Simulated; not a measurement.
**Structural relaxation of random alloy of the hcp Co-W line, x = 0.1562 (64 atoms)**

The cell holds 64 atoms: 54 Co and 10 W. Its edges and angles: a = 10.179 Å, b = 10.181 Å, c = 8.211 Å, α = 89.9°, β = 90.1°, γ = 120.0°. It derives from Co (hcp Co-W) and W, repeated 4×4×2. hcp Co-W: 64 atoms, 10 of 64 Co sites given to W at random, cell and internal coordinates interpolated linearly between the end members (Vegard's rule), displaced by a Gaussian of 0.02 Å. Lattice constants are starting values near those of PBE; then relaxed.

* method: Kohn-Sham DFT, PBE, PAW (set soft_2), plane waves (and 2 further levels or steps)
* program: unnamed code
* settings of one run: cutoff 420 eV, 2×2×2 k-mesh, Fermi-Dirac occupations, smearing width 0.1 eV, collinear spin, threads 6, repeats 1×1×1, PAW set soft 2, starting moments on Co, summing to 91.8 μB
* cost: 5 runs, 2.1 min in all on 1 × NVIDIA H100 80GB HBM3 with 6 threads of AMD EPYC 7R13 (Zen 3), shared host (the runs of this entry)
* notes: The run is spin-polarised, with a total moment of 58.15 μB a cell (absolute 70.36). 413 levels are partly filled, by over 2 % (on the run’s k-points), as in a metal. The change to functional PBEsol moves the forces by 15 meV/Å r.m.s. Left aside here: functional r2SCAN (500 eV) (163 meV/Å). The host structure and its lattice constant were typed by rule, without a check against the phase diagram. No spin–orbit coupling is included, so levels derived from the heavy atoms are approximate.
* energy change in the relaxation: -33.07 meV/atom
* r.m.s. displacement: 0.074 Å
* largest displacement: 0.167 Å
* free energy per atom: -5947.7744 eV/atom
* density: 11.31 g/cm³
* pressure: 0.007293 GPa
* r.m.s. force component: 0.00173 eV/Å
* wall time of the 5 DFT runs: 2.1 min

Relaxation lowers the energy by 33.1 meV/atom and moves atoms by 0.074 Å r.m.s.; the r.m.s. force component goes from 0.56 to 0.0017 eV/Å. Displacements are taken in the final cell, so they leave out its strain. By the final cutoffs no bond was broken or made. The cell shrank by 0.6 % in volume.

[Hosts, paths, dates, database ids (printed as entryN), source tags and the programs' standing remarks are cut or masked in the printed files.]
